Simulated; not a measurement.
# Structural relaxation of random alloy of the bcc W-Ti line, x = 0.5 (64 atoms)

Wanted: the relaxed structure of random alloy of the bcc W-Ti line, x = 0.5 (64 atoms) and its electronic structure.

Main program and level: unnamed code; Kohn-Sham DFT, PBE, PAW (set soft_2), plane waves.

Report form: the programs' logs are mostly left out.

## 1. Set-up

The cell holds 64 atoms: 32 Ti and 32 W. Its edges and angles: a = 12.870 Å, b = 12.870 Å, c = 6.435 Å, α = 90.0°, β = 90.0°, γ = 90.0°. It derives from W (bcc W-Ti) and Ti, repeated 4×4×2. Bcc W-Ti: 64 atoms, 32 of 64 W sites given to Ti at random, cell and internal coordinates interpolated linearly between the end members (Vegard's rule); not relaxed, displaced by a Gaussian of 0.02 Å. Lattice constants are starting values near those of PBE.

What the set-up can't give: The host structure and its lattice constant were typed by rule, without a check against the phase diagram. The levels lack spin–orbit coupling, which is large for the heavy elements here.

## 2. Single point at the start

A single point comes first, to see the forces before anything moves.

input.yaml reads:

```yaml
crystal:
  lattice:
    - [12.87, 0.0, 0.0]
    - [0.0, 12.87, 0.0]
    - [0.0, 0.0, 6.435]
  atoms:
    - { symbol: Ti, position: [0.00252, 0.99905, 0.99836] }
    - { symbol: Ti, position: [0.12333, 0.12634, 0.24285] }
    - { symbol: W, position: [0.00271, 0.99882, 0.50099] }
    - { symbol: Ti, position: [0.12461, 0.12727, 0.7436] }
    - { symbol: Ti, position: [0.9995, 0.2494, 0.00352] }
    - { symbol: W, position: [0.12329, 0.37473, 0.24727] }
    - { symbol: Ti, position: [7.0e-05, 0.25091, 0.49658] }
    - { symbol: Ti, position: [0.12678, 0.3764, 0.75156] }
[... 52 atom lines left out ...]
    - { symbol: W, position: [0.74802, 0.75049, 0.00156] }
    - { symbol: W, position: [0.87701, 0.87483, 0.24808] }
    - { symbol: W, position: [0.75087, 0.75037, 0.50087] }
    - { symbol: Ti, position: [0.87489, 0.8768, 0.75115] }
kpoints:
  mp_grid: { grid: [2, 2, 3] }
hamiltonian:
  xc: pbe
scf:
  occupations: { method: fermi_dirac, width: 0.1 }
output:
  forces: true
```

Started as:

```console
$ dft run input.yaml --threads 8 --pin off --max-ram 15872MiB --backend cpu --events-out ev --progress --plain --runs-dir out
```

Run time: 94 s. Hardware: 8 threads of Arm Neoverse V2, shared host; peak memory 9.4 GiB.

The program notes that it cut back its work space to fit the memory limit.

The run gave:

* free energy: -412303.6963 eV
* free energy per atom: -6442.2453 eV/atom
* SCF cycles: 8
* r.m.s. force component: 0.3931 eV/Å
* longest force: 1.089 eV/Å
* Fermi energy: 17.18 eV

The r.m.s. force component of 0.39 eV/Å sets the starting point.

Length of the force by element:

```tsv
element	coordination	atoms	mean length of the force (eV/Å)	spread	least	most
Ti	all	32	0.615	0.175	0.272	1.02
W	all	32	0.671	0.260	0.181	1.09
```

## 3. Cell and atoms relaxed

Cell and atoms are freed together, to release stress as well as forces.

Changes to input.yaml since step 2:

```diff
@@ -15 +15,5 @@
   forces: true
+relax:
+  f_tol: 0.04
+  max_steps: 150
+  cell: {}
```

Run time: 14 min. Hardware: 8 threads; peak memory 9.5 GiB; 1.8 h of CPU time.

The steps of the relaxation:

```tsv
step	energy less that of the first step (eV)	largest force component (eV/Å)	pressure (GPa)	volume (Å³)
1	0.0000	1.0268	-4.62	1065.87
2	2.9745	2.6725	15.56	985.30
3	-1.6598	0.3709	-0.74	1048.39
4	-1.8126	0.1577	-0.41	1047.78
5	-1.7845	0.2030	0.11	1047.42
6	-1.8610	0.0299	0.07	1046.16
7	-1.8638	0.0095	0.00	1046.74
8*	-1.8588	0.0095	0.00	1046.74
```

Relaxation steps marked * repeat the geometry before them on a plane-wave basis chosen anew for their cell, so energy and pressure can jump there. Relaxation steps 2, 5 were tried and not accepted.

```tsv
cell as run	before	after	change
a (Å)	12.870	12.768	-0.8 %
b (Å)	12.870	12.783	-0.7 %
c (Å)	6.435	6.414	-0.3 %
α (°)	90.00	89.91	-0.1 %
β (°)	90.00	89.86	-0.2 %
volume (Å³/atom)	16.65	16.36	-1.8 %
```

The atoms that moved most (Å, as changes of fractional coordinates times the final cell):

```tsv
atom	dx	dy	dz	length
Ti52	0.021	-0.085	-0.206	0.224
Ti51	-0.086	0.070	-0.129	0.170
Ti50	0.097	-0.047	0.130	0.169
Ti22	-0.029	-0.078	0.093	0.125
Ti54	0.049	0.104	-0.028	0.118
Ti7	0.021	0.107	0.036	0.115
Ti4	0.102	-0.012	0.049	0.114
Ti19	0.057	-0.097	-0.008	0.113
```

The relaxation changed the energy by -29.0 meV/atom, and atoms moved by 0.08 Å r.m.s., 0.22 Å at most.

## 4. Local order after relaxation

Density 11.8 g/cm³, 16.36 Å³ an atom.

Pair distribution functions g(r), in bins of 0.2 Å:

```tsv
r (Å)	total	Ti-Ti	Ti-W	W-W
2.60	0.54	0.00	0.62	0.92
2.80	6.20	6.36	6.21	6.01
3.00	0.39	1.14	0.21	0.00
3.20	3.24	2.58	3.26	3.88
3.40	0.22	0.36	0.25	0.00
3.60	0.02	0.06	0.00	0.00
3.80	0.00	0.00	0.00	0.00
4.00	0.00	0.00	0.00	0.00
4.20	0.00	0.00	0.00	0.00
4.40	1.54	1.57	1.66	1.26
4.60	2.23	2.06	2.27	2.36
4.80	0.05	0.04	0.05	0.04
5.00	0.02	0.09	0.00	0.00
5.20	2.69	2.48	2.78	2.73
5.40	3.31	3.50	3.27	3.23
5.60	1.20	1.09	1.25	1.21
5.80	0.02	0.00	0.04	0.00
6.00	0.00	0.00	0.00	0.00
6.20	0.08	0.08	0.11	0.02
6.40	0.82	0.93	0.65	1.05
6.60	0.05	0.06	0.08	0.00
6.80	0.39	0.47	0.46	0.17
7.00	3.39	3.47	3.31	3.47
7.20	2.44	2.12	2.58	2.49
7.40	0.05	0.09	0.05	0.02
7.60	0.07	0.12	0.08	0.00
7.80	2.12	1.78	2.26	2.18
```

## 5. Single point at the relaxed geometry

The electronic structure is read at the final geometry, in a run of its own.

input.yaml reads:

```yaml
crystal:
  lattice:
    - [12.76749, 0.00036, 0.01583]
    - [0.00036, 12.78277, 0.00992]
    - [0.00791, 0.00496, 6.41369]
  atoms:
    - { symbol: Ti, position: [0.99537, 0.00068, 0.99437] }
    - { symbol: Ti, position: [0.12826, 0.12398, 0.24694] }
    - { symbol: W, position: [0.00359, 0.9938, 0.49892] }
    - { symbol: Ti, position: [0.13262, 0.12632, 0.75122] }
    [... 54 atom lines left out ...]
    - { symbol: Ti, position: [0.74666, 0.49803, 0.50054] }
    - { symbol: Ti, position: [0.87471, 0.62969, 0.75187] }
    - { symbol: W, position: [0.74812, 0.75183, 0.00475] }
    - { symbol: W, position: [0.8761, 0.8711, 0.24931] }
    - { symbol: W, position: [0.74908, 0.7499, 0.49345] }
    - { symbol: Ti, position: [0.87268, 0.8706, 0.74497] }
kpoints:
  mp_grid: { grid: [2, 2, 3] }
hamiltonian:
  xc: pbe
scf:
  occupations: { method: fermi_dirac, width: 0.1 }
output:
  forces: true
  stress: true
  populations: true
  dos:
    method: { smearing: { sigma: 0.08 } }
    de: 0.05
    projected: { site_lists: { Ti: [Ti], W: [W] } }
  eigenvalues: true
  write_density: true
  write_potential: true
  volumetric_format: npy
```

Wall time 3.1 min (8 threads); peak memory 9.2 GiB; 25 min of CPU time.

Numbers from this run:

| Quantity | Value |
| --- | --- |
| free energy | -412305.5550 eV |
| free energy per atom | -6442.2743 eV/atom |
| SCF cycles | 8 |
| pressure | 0.002984 GPa |
| r.m.s. force component | 0.00314 eV/Å |
| longest force | 0.01022 eV/Å |
| Fermi energy | 17.57 eV |
| levels partly filled by over 2 per cent | 247 |
| spilling of the projection | 0.009133 |

States in the cell by windows of 0.5 eV, zero at the Fermi level; the larger projections on atomic orbitals stand beside the total:

```tsv
from (eV)	to (eV)	total	W d	Ti d	W s	Ti s
-10	-8	0.0	0.0	0.0	0.0	0.0
-8	-7.5	0.3	0.0	0.0	0.2	0.1
-7.5	-7	1.4	0.0	0.0	0.9	0.5
-7	-6.5	2.3	0.1	0.0	1.5	0.7
-6.5	-6	2.6	0.1	0.0	1.5	0.8
-6	-5.5	4.1	0.3	0.1	2.4	1.2
-5.5	-5	5.1	0.8	0.2	2.7	1.2
-5	-4.5	9.0	2.4	0.7	3.7	2.0
-4.5	-4	14.7	7.2	1.6	3.5	2.1
-4	-3.5	23.1	13.4	3.0	3.0	3.2
-3.5	-3	27.7	16.3	4.7	2.2	4.0
-3	-2.5	29.4	17.9	6.7	1.2	3.0
-2.5	-2	28.4	18.4	7.0	0.7	1.6
-2	-1.5	38.8	25.5	10.4	0.7	1.1
-1.5	-1	41.9	23.5	14.8	0.9	1.1
-1	-0.5	45.7	20.5	20.0	1.3	1.6
-0.5	0	44.2	14.4	23.6	1.3	1.8
0	0.5	35.8	8.9	21.3	1.2	1.5
0.5	1	20.0	4.8	12.3	0.3	0.5
1	1.5	14.3	4.3	8.6	0.1	0.1
1.5	2	31.0	10.3	19.4	0.3	0.3
```

The stored curve holds about 318 of the 832 electrons; the rest, give or take the few that broadening carries across the Fermi level, lie in deeper levels below its range.

The levels nearest the highest filled one (over half full), pooled over k-points and spins:

```tsv
level less the highest filled one (eV)	occupation
-0.0148	1.10
-0.0128	1.09
-0.0101	1.07
-0.0059	1.05
-0.0047	1.04
0	1.02
0.0057	0.994
0.0073	0.986
0.0074	0.985
0.0114	0.965
0.0126	0.959
0.017	0.937
```

Valence density in the ab plane at fractional z = 0.001, with atoms of Ti and W within 0.2 Å of it. It is the smooth field of the valence electrons, not physical close to the nuclei.

Values in units of 1e0 e/Å³, 13 rows by 16 columns, each cell a mean:
```
2.7 0.3 0.3 2.2 3.0 0.5 0.3 2.0 2.7 0.5 0.2 1.8 2.7 0.3 0.2 2.3
0.3 0.2 0.2 0.3 0.3 0.3 0.3 0.3 0.2 0.2 0.2 0.2 0.2 0.2 0.2 0.2
2.6 0.4 0.2 1.7 2.7 0.3 0.3 2.3 2.6 0.3 0.3 2.1 2.5 0.4 0.3 2.0
3.5 0.5 0.2 3.2 5.1 0.4 0.2 3.7 4.2 0.3 0.3 2.9 3.4 0.5 0.3 2.8
0.4 0.3 0.2 0.2 0.3 0.2 0.2 0.2 0.2 0.2 0.2 0.3 0.4 0.3 0.2 0.3
1.5 0.3 0.2 1.0 1.5 0.2 0.2 0.8 1.3 0.3 0.3 1.1 1.4 0.3 0.3 1.1
4.3 0.6 0.2 3.9 5.8 0.4 0.2 3.6 6.3 0.5 0.4 3.6 4.1 0.5 0.3 3.4
0.8 0.3 0.2 0.4 0.4 0.2 0.2 0.4 0.6 0.3 0.3 0.7 0.8 0.3 0.3 0.6
0.4 0.2 0.2 0.6 0.7 0.3 0.2 0.3 0.5 0.3 0.3 0.4 0.4 0.2 0.2 0.4
5.4 0.3 0.3 3.3 4.2 0.6 0.2 3.2 6.6 0.5 0.2 4.2 5.7 0.3 0.3 4.6
1.3 0.2 0.3 1.2 1.6 0.4 0.2 0.8 1.7 0.3 0.2 1.1 1.4 0.2 0.2 1.1
0.2 0.2 0.2 0.3 0.3 0.2 0.2 0.3 0.3 0.3 0.3 0.2 0.2 0.2 0.2 0.2
4.2 0.3 0.3 2.5 3.3 0.5 0.3 2.7 3.5 0.6 0.2 3.3 4.9 0.3 0.2 3.6
```
Columns run along a (12.8 Å), rows up along b (12.8 Å). Atoms in or near the plane, at fractional coordinates: Ti at (0.00, 0.00), Ti at (0.00, 0.25), W at (0.00, 0.50), W at (0.00, 0.75), W at (0.25, 0.00), W at (0.25, 0.25), Ti at (0.25, 0.50), Ti at (0.25, 0.75), W at (0.50, 0.00), Ti at (0.51, 0.25), Ti at (0.50, 0.50), Ti at (0.49, 0.75), Ti at (0.75, 0.00), Ti at (0.75, 0.25) and more.

Electrostatic potential energy in the ab plane at fractional z = 0.001, with atoms of Ti and W within 0.2 Å of it. With pseudopotentials it is smooth inside the atoms' cores, unlike the true potential.

Values in eV, 13 rows by 16 columns, each cell a mean:
```
 -6  15  16 -16 -25  10  16 -13 -21  12  18  -1  -6  15  17  -4
 17  19  19  17  17  19  19  17  17  19  19  18  17  19  19  18
-21  12  18   0  -5  14  17  -3  -5  16  16 -14 -19  13  16 -13
-32   9  17  -9 -15  11  15 -10 -12  14  15 -25 -31  10  15 -23
 14  19  19  16  15  19  19  17  16  19  19  15  14  18  19  15
 -5  15  18   5   1  17  19   8   3  16  18   0  -4  16  18   0
-39   7  16 -12 -17  11  17 -11 -18  10  13 -32 -38   8  14 -30
  5  17  19  13  11  18  19  13  10  18  18   8   5  17  18   9
 12  18  19  10   7  18  19  14  11  18  19  13  11  18  19  12
-16  13  15 -29 -39   7  17  -9 -18   8  15 -13 -17  12  15 -14
  3  17  18  -1  -7  15  19   7   0  15  18   5   2  17  18   4
 17  19  19  17  16  19  19  16  14  18  19  17  15  19  19  17
-12  14  16 -19 -29   9  15 -23 -32   8  17  -9 -15  12  16 -10
```
Columns run along a (12.8 Å; values clipped at the 3rd and 97th percentile), rows up along b (12.8 Å). Atoms in or near the plane, at fractional coordinates: Ti at (0.00, 0.00), Ti at (0.00, 0.25), W at (0.00, 0.50), W at (0.00, 0.75), W at (0.25, 0.00), W at (0.25, 0.25), Ti at (0.25, 0.50), Ti at (0.25, 0.75), W at (0.50, 0.00), Ti at (0.51, 0.25), Ti at (0.50, 0.50), Ti at (0.49, 0.75), Ti at (0.75, 0.00), Ti at (0.75, 0.25) and more.

Within 0.4 eV of the Fermi level the largest share is Ti d (61 % of the projected weight).

A closer look about W34, picked at random: 14 atoms, nearest first, numbered in the order of the input, with positions taken from that point.

```tsv
atom	x	y	z	distance (Å)
W34	0.00	0.00	0.00	0.00
Ti51	1.55	-1.57	1.50	2.67
Ti37	-1.47	1.59	-1.58	2.68
W39	-1.49	1.58	1.61	2.70
W33	-1.54	-1.59	-1.59	2.73
Ti49	1.64	-1.55	-1.56	2.74
W35	-1.57	-1.60	1.59	2.75
Ti53	1.61	1.59	-1.65	2.80
Ti55	1.61	1.64	1.65	2.83
W18	-3.18	0.02	0.01	3.18
W38	0.07	3.19	0.01	3.19
W36	-0.02	-0.04	3.19	3.20
W46	0.03	-3.20	0.00	3.20
W36	-0.03	-0.05	-3.22	3.22
```

## 6. K-mesh 2×2×5

Large cells are often run on few k-points; this run checks whether the reference had enough.

Changes to input.yaml since step 5:

```diff
@@ -8,3 +8,3 @@
 kpoints:
-  mp_grid: { grid: [2, 2, 3] }
+  mp_grid: { grid: [2, 2, 5] }
 hamiltonian:
@@ -22,4 +22 @@
   eigenvalues: true
-  write_density: true
-  write_potential: true
-  volumetric_format: npy
```

Elapsed: 4.8 min, on 8 threads; peak memory 10 GiB.

Geometry and reference: those of the single point at the relaxed geometry.

Forces differ from those of the single point at the relaxed geometry by 11 meV/Å r.m.s.; the energy by +0.34 meV/atom. It took 4.8 min and 8 cycles; the reference's time can't be set against it, since the two runs asked for unlike analyses.

## 7. Outcome

```json
{
  "energy change in the relaxation": "-29.04 meV/atom",
  "r.m.s. displacement": "0.08 Å",
  "largest displacement": "0.224 Å",
  "free energy per atom": "-6442.2743 eV/atom",
  "density": "11.76 g/cm³",
  "pressure": "0.002984 GPa",
  "r.m.s. force component": "0.00314 eV/Å",
  "wall time of the 4 DFT runs": "23 min"
}
```

In words: Relaxation lowers the energy by 29.0 meV/atom and moves atoms by 0.08 Å r.m.s.; the r.m.s. force component goes from 0.39 to 0.0031 eV/Å. Displacements are taken in the final cell, so they leave out its strain. The cell shrank by 1.8 % in volume. From the first step to the last the energy fell by 1.859 eV, across changes of basis, and the largest move was 0.22 Å (Ti52). 247 levels are partly filled, by over 2 % (on the run's k-points), as in a metal.

[Logs are printed without paths, hosts, clocks, repeated set-up lines and the standing remarks that a program may print on its own settings, such as how far it seeks lower states.]

[Hosts, paths, dates, database ids (printed as entryN), source tags and the programs' standing remarks are cut or masked in the printed files.]
